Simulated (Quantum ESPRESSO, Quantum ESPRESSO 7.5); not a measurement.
## 2H-MoSe2, 1 layer: k-mesh convergence

Wanted: the cheapest sound input for 2H-MoSe2, 1 layer, from a series that sets result against time.

Program: Quantum ESPRESSO 7.5. Level of theory: plane-wave DFT, PBE, PseudoDojo norm-conserving pseudopotentials. Results are calculated unless marked as measured.

## (1) The starting structure

The cell holds 3 atoms: 2 Se and 1 Mo. Its edges and angles: a = 3.320 Å, b = 3.320 Å, c = 20.531 Å, α = 90.0°, β = 90.0°, γ = 120.0°. It derives from MoSe2. Vacuum lies along c.

## (2) Ground state: 22×22×1 points

The first run is the reference of the series.

File c0.in:

```
&control
  prefix = 'c0'
  outdir = './out'
  pseudo_dir = './pseudo'
  calculation = 'scf'
  tprnfor = .true.
/
&system
  ibrav = 0
  nat = 3
  ntyp = 2
  ecutwfc = 78
  ecutrho = 312
  occupations = 'smearing'
  smearing = 'fd'
  degauss = 0.004
  assume_isolated = 'esm'
  esm_bc = 'bc1'
/
&electrons
  conv_thr = 1e-07
  mixing_beta = 0.4
  electron_maxstep = 120
  mixing_mode = 'local-TF'
/
ATOMIC_SPECIES
  Se  78.9710  Se.dojo-sr-pbe-0.4.1-standard.upf
  Mo  95.9500  Mo.dojo-sr-pbe-0.4.1-standard.upf
CELL_PARAMETERS angstrom
  3.32000000000000 0.00000000000000 0.00000000000000
  -1.66000000000000 2.87520434056434 0.00000000000000
  0.00000000000000 0.00000000000000 20.53106367355032
ATOMIC_POSITIONS crystal
  Se  0.333333333333 0.666666666667 -0.085993198640
  Mo  0.000000000000 0.000000000000 0.000000000000
  Se  0.333333333333 0.666666666667 0.085993198640
K_POINTS automatic
  22 22 1 0 0 0
```

Launch:

```console
$ OMP_NUM_THREADS=1 mpirun -n 4 pw.x -nk 4 -in c0.in > c0.out
```

Output:

```text
Program PWSCF v.7.5 starts
[citation notice left out]

     Parallel version (MPI & OpenMP), running on       4 processor cores
     Number of MPI processes:                 4
     Threads/MPI process:                     1

     MPI processes distributed on     1 nodes
[...]
Current dimensions of program PWSCF are:
     Max number of different atomic species (ntypx) = 10
     Max number of k-points (npk) =  40000
     Max angular momentum in pseudopotentials (lmaxx) =  4
     Message from routine setup:
     using ibrav=0 with symmetry is DISCOURAGED, use correct ibrav instead

     K-points division:     npool     =       4
     Subspace diagonalization in iterative solution of the eigenvalue problem:
     a serial algorithm will be used

     G-vector sticks info
     --------------------
     sticks:   dense  smooth     PW     G-vecs:    dense   smooth      PW
     Sum         847     847    253               123201   123201   19053

     Using Slab Decomposition

     bravais-lattice index     =            0
     lattice parameter (alat)  =       6.2739  a.u.
     unit-cell volume          =    1322.5584 (a.u.)^3
     number of atoms/cell      =            3
     number of atomic types    =            2
     number of electrons       =        46.00
     number of Kohn-Sham states=           28
     kinetic-energy cutoff     =      78.0000  Ry
     charge density cutoff     =     312.0000  Ry
     scf convergence threshold =      1.0E-07
     mixing beta               =       0.4000
     number of iterations used =            8  local-TF  mixing
     Exchange-correlation= PBE
                           (   1   4   3   4   0   0   0)

     Effective Screening Medium Method
     =================================
     Boundary Conditions: Vacuum-Slab-Vacuum
     total charge in unit cell        =   0.0000
     grid points for fit at edges     =        4

     celldm(1)=   6.273891  celldm(2)=   0.000000  celldm(3)=   0.000000
     celldm(4)=   0.000000  celldm(5)=   0.000000  celldm(6)=   0.000000

     crystal axes: (cart. coord. in units of alat)
               a(1) = (   1.000000   0.000000   0.000000 )
               a(2) = (  -0.500000   0.866025   0.000000 )
               a(3) = (   0.000000   0.000000   6.184055 )

     reciprocal axes: (cart. coord. in units 2 pi/alat)
               b(1) = (  1.000000  0.577350 -0.000000 )
               b(2) = (  0.000000  1.154701  0.000000 )
               b(3) = (  0.000000 -0.000000  0.161706 )

     PseudoPot. # 1 for Se read from file:
     ./pseudo/Se.dojo-sr-pbe-0.4.1-standard.upf
     Pseudo is Norm-conserving + core correction, Zval = 16.0
     Generated using ONCVPSP code by D. R. Hamann
     Using radial grid of 1214 points,  6 beta functions with:
                l(1) =   0
                l(2) =   0
                l(3) =   1
                l(4) =   1
                l(5) =   2
                l(6) =   2

     PseudoPot. # 2 for Mo read from file:
     ./pseudo/Mo.dojo-sr-pbe-0.4.1-standard.upf
     Pseudo is Norm-conserving + core correction, Zval = 14.0
     Generated using ONCVPSP code by D. R. Hamann
     Using radial grid of 1640 points,  6 beta functions with:
                l(1) =   0
                l(2) =   0
                l(3) =   1
                l(4) =   1
                l(5) =   2
                l(6) =   2

     atomic species   valence    mass     pseudopotential
     Se               16.00    78.97100     Se( 1.00)
     Mo               14.00    95.95000     Mo( 1.00)

     12 Sym. Ops. (no inversion) found

   Cartesian axes

     site n.     atom                  positions (alat units)
         1        Se     tau(   1) = (  -0.0000000   0.5773503  -0.5317867  )
         2        Mo     tau(   2) = (   0.0000000   0.0000000   0.0000000  )
         3        Se     tau(   3) = (  -0.0000000   0.5773503   0.5317867  )

     number of k points=    52  Fermi-Dirac smearing, width (Ry)=  0.0040
                       cart. coord. in units 2pi/alat
        k(    1) = (   0.0000000   0.0000000   0.0000000), wk =   0.0041322
        k(    2) = (   0.0000000   0.0524864   0.0000000), wk =   0.0247934
        k(    3) = (   0.0000000   0.1049728   0.0000000), wk =   0.0247934
        k(    4) = (   0.0000000   0.1574592   0.0000000), wk =   0.0247934
        k(    5) = (   0.0000000   0.2099456   0.0000000), wk =   0.0247934
        k(    6) = (   0.0000000   0.2624319   0.0000000), wk =   0.0247934
        k(    7) = (   0.0000000   0.3149183   0.0000000), wk =   0.0247934
        k(    8) = (   0.0000000   0.3674047   0.0000000), wk =   0.0247934
        k(    9) = (   0.0000000   0.4198911   0.0000000), wk =   0.0247934
        k(   10) = (   0.0000000   0.4723775   0.0000000), wk =   0.0247934
[...]
k(   52) = (   0.3181818   0.5511071   0.0000000), wk =   0.0247934

     Dense  grid:   123201 G-vectors     FFT dimensions: (  36,  36, 225)

     Estimated max dynamical RAM per process >     235.53 MB

     Estimated total dynamical RAM >     851.88 MB

     Initial potential from superposition of free atoms

     starting charge      45.9984, renormalised to      46.0000

     negative rho (up, down):  3.225E-05 0.000E+00
     Starting wfcs are   28 randomized atomic wfcs

     total cpu time spent up to now is        5.9 secs

     per-process dynamical memory:   159.3 Mb

     Self-consistent Calculation

     iteration #  1     ecut=    78.00 Ry     beta= 0.40
     Davidson diagonalization with overlap
     ethr =  1.00E-02,  avg # of iterations =  6.6

     Threshold (ethr) on eigenvalues was too large:
     Diagonalizing with lowered threshold

     Davidson diagonalization with overlap
     ethr =  9.13E-04,  avg # of iterations =  6.9

     total cpu time spent up to now is       40.6 secs

     total energy              =    -625.59830576 Ry
     estimated scf accuracy    <       0.40685668 Ry

     iteration #  2     ecut=    78.00 Ry     beta= 0.40
[...]
total energy              =    -625.59168577 Ry
     estimated scf accuracy    <       0.09351098 Ry

     iteration #  3     ecut=    78.00 Ry     beta= 0.40
[...]
c_bands:  1 eigenvalues not converged
     c_bands:  1 eigenvalues not converged
[...]
total energy              =    -625.64125214 Ry
     estimated scf accuracy    <       0.04780426 Ry

     iteration #  4     ecut=    78.00 Ry     beta= 0.40
[...]
c_bands:  1 eigenvalues not converged
[...]
c_bands:  1 eigenvalues not converged
     c_bands:  1 eigenvalues not converged
     c_bands:  1 eigenvalues not converged
     c_bands:  1 eigenvalues not converged
     c_bands:  1 eigenvalues not converged
     c_bands:  1 eigenvalues not converged
     c_bands:  1 eigenvalues not converged
     c_bands:  1 eigenvalues not converged
     c_bands:  1 eigenvalues not converged
[...]
total energy              =    -625.64024151 Ry
     estimated scf accuracy    <       0.00199450 Ry

     iteration # 11     ecut=    78.00 Ry     beta= 0.40
[...]
negative rho (up, down):  3.413E-07 0.000E+00

[...]
total energy              =    -625.64042674 Ry
     estimated scf accuracy    <       0.00016148 Ry

     iteration # 12     ecut=    78.00 Ry     beta= 0.40
[...]
c_bands:  1 eigenvalues not converged
     c_bands:  1 eigenvalues not converged
     c_bands:  1 eigenvalues not converged
     c_bands:  1 eigenvalues not converged
     c_bands:  1 eigenvalues not converged
     c_bands:  1 eigenvalues not converged
     c_bands:  1 eigenvalues not converged
     c_bands:  1 eigenvalues not converged
     c_bands:  1 eigenvalues not converged
[...]
total energy              =    -625.64056427 Ry
     estimated scf accuracy    <       0.00032171 Ry

     iteration # 13     ecut=    78.00 Ry     beta= 0.40
[...]
negative rho (up, down):  2.619E-04 0.000E+00

[...]
total energy              =    -625.64026411 Ry
     estimated scf accuracy    <       0.00007388 Ry

     iteration # 14     ecut=    78.00 Ry     beta= 0.40
[...]
negative rho (up, down):  1.897E-04 0.000E+00

[...]
total energy              =    -625.64031394 Ry
     estimated scf accuracy    <       0.00015985 Ry

     iteration # 15     ecut=    78.00 Ry     beta= 0.40
[...]
negative rho (up, down):  5.268E-05 0.000E+00

[...]
total energy              =    -625.64013500 Ry
     estimated scf accuracy    <       0.00010599 Ry

     iteration # 16     ecut=    78.00 Ry     beta= 0.40
[...]
c_bands:  1 eigenvalues not converged
     c_bands:  1 eigenvalues not converged
     c_bands:  1 eigenvalues not converged
     c_bands:  1 eigenvalues not converged
     c_bands:  1 eigenvalues not converged
     c_bands:  1 eigenvalues not converged
     c_bands:  1 eigenvalues not converged
[...]
negative rho (up, down):  5.503E-05 0.000E+00

[...]
total energy              =    -625.64015763 Ry
     estimated scf accuracy    <       0.00000836 Ry

     iteration # 17     ecut=    78.00 Ry     beta= 0.40
[...]
negative rho (up, down):  4.006E-05 0.000E+00

[...]
total energy              =    -625.64015908 Ry
     estimated scf accuracy    <       0.00000262 Ry

     iteration # 18     ecut=    78.00 Ry     beta= 0.40
[...]
negative rho (up, down):  5.937E-05 0.000E+00

[...]
total energy              =    -625.64016387 Ry
     estimated scf accuracy    <       0.00000141 Ry

     iteration # 19     ecut=    78.00 Ry     beta= 0.40
[...]
negative rho (up, down):  3.093E-08 0.000E+00

[...]
total energy              =    -625.64012971 Ry
     estimated scf accuracy    <       0.00000432 Ry

     iteration # 20     ecut=    78.00 Ry     beta= 0.40
[...]
c_bands:  1 eigenvalues not converged
[...]
negative rho (up, down):  1.005E-06 0.000E+00

[...]
total energy              =    -625.64011723 Ry
     estimated scf accuracy    <       0.00000130 Ry

     iteration # 21     ecut=    78.00 Ry     beta= 0.40
[...]
total energy              =    -625.64011161 Ry
     estimated scf accuracy    <       0.00000089 Ry

     iteration # 22     ecut=    78.00 Ry     beta= 0.40
[...]
total energy              =    -625.64010462 Ry
     estimated scf accuracy    <       0.00000011 Ry

     iteration # 23     ecut=    78.00 Ry     beta= 0.40
[...]
c_bands:  1 eigenvalues not converged
     c_bands:  1 eigenvalues not converged
[...]
End of self-consistent calculation

          k = 0.0000 0.0000 0.0000 ( 15379 PWs)   bands (ev):

   -66.1687 -52.6881 -52.6881 -52.6880 -52.6880 -52.6462 -52.6462 -52.6457
   -52.6457 -52.6322 -52.6312 -40.2912 -40.1046 -40.1046 -19.1928 -18.4291
   -10.4175  -7.3006  -6.9583  -6.9583  -6.0839  -6.0839  -5.7594  -2.5150
    -2.5150  -2.4357  -2.4355  -0.7508

          k = 0.0000 0.0525 0.0000 ( 15413 PWs)   bands (ev):

   -66.1683 -52.6881 -52.6880 -52.6880 -52.6879 -52.6463 -52.6462 -52.6458
   -52.6457 -52.6322 -52.6312 -40.2903 -40.1092 -40.1057 -19.1659 -18.4122
   -10.3818  -7.3505  -7.0355  -6.9313  -6.1307  -6.0793  -5.7601  -2.6151
    -2.5846  -2.4782  -2.4754  -0.6625

          k = 0.0000 0.1050 0.0000 ( 15373 PWs)   bands (ev):

   -66.1671 -52.6880 -52.6880 -52.6878 -52.6877 -52.6463 -52.6463 -52.6459
   -52.6458 -52.6320 -52.6310 -40.2876 -40.1227 -40.1088 -19.0862 -18.3621
   -10.2774  -7.4866  -7.2553  -6.8521  -6.2604  -6.0949  -5.7684  -2.9212
    -2.8383  -2.5862  -2.3787  -0.4901

          k = 0.0000 0.1575 0.0000 ( 15353 PWs)   bands (ev):

   -66.1652 -52.6880 -52.6880 -52.6874 -52.6873 -52.6463 -52.6463 -52.6461
   -52.6458 -52.6318 -52.6308 -40.2833 -40.1439 -40.1138 -18.9569 -18.2809
   -10.1128  -7.6863  -7.5878  -6.7263  -6.4479  -6.1881  -5.8026  -3.2808
    -3.0324  -2.7456  -2.2425  -0.2651

          k = 0.0000 0.2099 0.0000 ( 15341 PWs)   bands (ev):

   -66.1629 -52.6880 -52.6880 -52.6869 -52.6868 -52.6464 -52.6464 -52.6463
   -52.6458 -52.6316 -52.6306 -40.2779 -40.1709 -40.1201 -18.7833 -18.1721
    -9.9054  -7.9946  -7.9400  -6.6652  -6.5634  -6.3802  -5.8839  -3.5562
    -3.0929  -2.9244  -2.0977  -0.0179

          k = 0.0000 0.2624 0.0000 ( 15321 PWs)   bands (ev):

   -66.1601 -52.6880 -52.6879 -52.6864 -52.6863 -52.6465 -52.6464 -52.6464
   -52.6459 -52.6314 -52.6303 -40.2716 -40.2016 -40.1273 -18.5737 -18.0413
    -9.6897  -8.4299  -8.2487  -6.8885  -6.6264  -6.3775  -6.0120  -3.6931
    -3.0951  -3.0091  -1.9647   0.2735

[...]
the Fermi energy is    -4.5824 ev

!    total energy              =    -625.64010015 Ry
     estimated scf accuracy    <       0.00000005 Ry
     smearing contrib. (-TS)   =      -0.00000006 Ry
     internal energy E=F+TS    =    -625.64010009 Ry

     The total energy is F=E-TS. E is the sum of the following terms:
     one-electron contribution =    2341.37083355 Ry
     hartree contribution      =   -1185.12296952 Ry
     xc contribution           =    -117.36909981 Ry
     ewald contribution        =   -1664.51886430 Ry

     convergence has been achieved in  23 iterations

     Forces acting on atoms (cartesian axes, Ry/au):

     atom    1 type  1   force =     0.00000000    0.00000000    0.05209356
     atom    2 type  2   force =    -0.00000000   -0.00000000    0.00000000
     atom    3 type  1   force =     0.00000000    0.00000000   -0.05209356

     Total force =     0.073671     Total SCF correction =     0.000242

[...]
=------------------------------------------------------------------------------=
   JOB DONE.
=------------------------------------------------------------------------------=
[...]
```

Wall time 7.9 min (4 MPI ranks of Arm Neoverse N1, shared host); peak memory 0.9 GiB.

Read from the output:

- free energy: -8512.2672 eV
- Fermi energy: -4.582 eV
- valence top, on the run's zero: -5.216 eV
- conduction bottom, on the run's zero: -3.908 eV
- gap by band count: 1.308 eV
- vacuum line at the lower end of the cell, over the valence top: 5.216 eV
- vacuum line at the upper end of the cell, over the valence top: 5.216 eV

Electrostatic potential energy of an electron; zero at the highest filled level of the SCF mesh. Table of potential energy, planar mean by z:

```
z (Å)  potential energy, planar mean (eV)
-10.0                                5.22
 -9.5                                5.22
 -9.0                                5.22
 -8.5                                5.22
 -8.0                                5.22
 -7.5                                5.22
 -7.0                                5.22
 -6.5                                5.22
 -6.0                                5.22
 -5.5                                5.22
 -5.0                                5.21
 -4.5                                5.20
 -4.0                                5.15
 -3.5                                4.92
 -3.0                                3.90
 -2.5                              -0.615
 -2.0                               -10.6
 -1.5                               -10.5
 -1.0                               -3.67
 -0.5                               -11.4
  0.0                               -28.7
  0.5                               -11.4
  1.0                               -3.67
  1.5                               -10.5
  2.0                               -10.6
  2.5                              -0.615
  3.0                                3.90
  3.5                                4.92
  4.0                                5.15
  4.5                                5.20
  5.0                                5.21
  5.5                                5.22
  6.0                                5.22
  6.5                                5.22
  7.0                                5.22
  7.5                                5.22
  8.0                                5.22
  8.5                                5.22
  9.0                                5.22
  9.5                                5.22
 10.0                                5.22
```

The program's own clock; routines nest. Time by routine:

```
     routine  wall time (s)  calls
       PWSCF          471.8      1
   electrons          464.4      1
     c_bands          386.7     24
     cegterg          337.1    312
       h_psi          275.3   2660
        fftw          257.5  60628
    vloc_psi          242.6   2660
    sum_band          44.41     24
     mix_rho          29.13     24
        ffts          17.33   2400
      calbec          16.38   2712
  add_vuspsi          16.29   2660
h_psi:calbec          15.61   2660
    init_run           5.76      1
```

The vacuum levels are read from the outermost 0.7 Å of the cell on either side.

The run needed 23 iterations to bring the estimated error under 1e-07 Ry; the largest force on any atom, held or free, is 1.34 eV/Å.

Inside the slab this potential holds the local part of the pseudopotentials, which can be repulsive at the nuclei; only its value in the vacuum has a meaning of its own.

## (3) Ground state: 16×16×1 points

c1.in, as its differences from the input of step 2:

```diff
@@ -1,3 +1,3 @@
 &control
-  prefix = 'c0'
+  prefix = 'c1'
   outdir = './out'
@@ -37,2 +37,2 @@
 K_POINTS automatic
-  22 22 1 0 0 0
+  16 16 1 0 0 0
```

Launch:

```console
$ OMP_NUM_THREADS=1 mpirun -n 4 pw.x -nk 4 -in c1.in > c1.out
```

Output:

```text
[banner, memory and clock lines left out]
Program PWSCF v.7.5 starts
[...]
Message from routine setup:
[...]
number of electrons       =        46.00
     number of Kohn-Sham states=           28
     kinetic-energy cutoff     =      78.0000  Ry
     charge density cutoff     =     312.0000  Ry
[...]
number of k points=    30  Fermi-Dirac smearing, width (Ry)=  0.0040
[...]
Dense  grid:   123201 G-vectors     FFT dimensions: (  36,  36, 225)
[...]
negative rho (up, down):  3.225E-05 0.000E+00
     Starting wfcs are   28 randomized atomic wfcs
[...]
estimated scf accuracy    <       0.40852713 Ry
[...]
estimated scf accuracy    <       0.09347274 Ry
[...]
estimated scf accuracy    <       0.04866662 Ry
[...]
estimated scf accuracy    <       0.07583828 Ry
[...]
estimated scf accuracy    <       0.09204210 Ry
[...]
estimated scf accuracy    <       0.01529400 Ry
[...]
estimated scf accuracy    <       0.02138762 Ry
[...]
estimated scf accuracy    <       0.00412712 Ry
[...]
estimated scf accuracy    <       0.00260190 Ry
[...]
estimated scf accuracy    <       0.00328085 Ry
[...]
negative rho (up, down):  3.501E-05 0.000E+00
[...]
estimated scf accuracy    <       0.00154875 Ry
[...]
negative rho (up, down):  2.333E-04 0.000E+00
[...]
estimated scf accuracy    <       0.00046890 Ry
[...]
negative rho (up, down):  7.334E-05 0.000E+00
[...]
estimated scf accuracy    <       0.00013135 Ry
[...]
negative rho (up, down):  7.919E-05 0.000E+00
[...]
estimated scf accuracy    <       0.00012188 Ry
[...]
negative rho (up, down):  1.697E-05 0.000E+00
[...]
estimated scf accuracy    <       0.00003077 Ry
[...]
negative rho (up, down):  4.019E-06 0.000E+00
[...]
estimated scf accuracy    <       0.00001110 Ry
[...]
negative rho (up, down):  2.586E-05 0.000E+00
[...]
estimated scf accuracy    <       0.00000857 Ry
[...]
estimated scf accuracy    <       0.00000054 Ry
[...]
negative rho (up, down):  7.719E-06 0.000E+00
[...]
estimated scf accuracy    <       0.00000202 Ry
[...]
negative rho (up, down):  6.410E-06 0.000E+00
[...]
estimated scf accuracy    <       0.00000045 Ry
[...]
the Fermi energy is    -4.5838 ev
!    total energy              =    -625.64010032 Ry
     estimated scf accuracy    <       0.00000006 Ry
     smearing contrib. (-TS)   =      -0.00000006 Ry
     internal energy E=F+TS    =    -625.64010026 Ry
[...]
one-electron contribution =    2341.36579603 Ry
     hartree contribution      =   -1185.11763220 Ry
     xc contribution           =    -117.36939978 Ry
     ewald contribution        =   -1664.51886430 Ry
     convergence has been achieved in  21 iterations
[...]
Total force =     0.072423     Total SCF correction =     0.001817
[...]
```

It took 4.7 min on 4 MPI ranks; peak memory 0.78 GiB.

Read from the output:

* Fermi energy: -4.584 eV
* valence top, on the run's zero: -5.232 eV
* conduction bottom, on the run's zero: -3.899 eV
* gap by band count: 1.334 eV
* vacuum line at the lower end of the cell, over the valence top: 5.232 eV
* vacuum line at the upper end of the cell, over the valence top: 5.232 eV

The program's own clock; routines nest. Time by routine:

```
     routine  wall time (s)  calls
       PWSCF            281      1
   electrons          276.1      1
     c_bands          221.6     22
     cegterg          192.7    176
       h_psi          156.5   1632
        fftw          145.6  34782
    vloc_psi          137.6   1632
     mix_rho          25.76     22
    sum_band          24.96     22
        ffts           15.3   2118
      calbec           9.49   1664
  add_vuspsi           9.46   1632
h_psi:calbec           9.02   1632
    init_run            3.7      1
```

Counted from each run's own zero (the valence top), the vacuum level differs from the first run's by +16 meV.

(Continued in part 2 of 2.)

[Logs are printed without paths, hosts, clocks, repeated set-up lines and the standing remarks that a program may print on its own settings, such as how far it seeks lower states.]

[Hosts, paths, dates, database ids (printed as entryN), source tags and the programs' standing remarks are cut or masked in the printed files.]

[Maps of the electrostatic potential energy from the unnamed code leave out the sawtooth potential of an applied field or a dipole correction, so their vacuum need not be flat; planar profiles and work functions include it.]
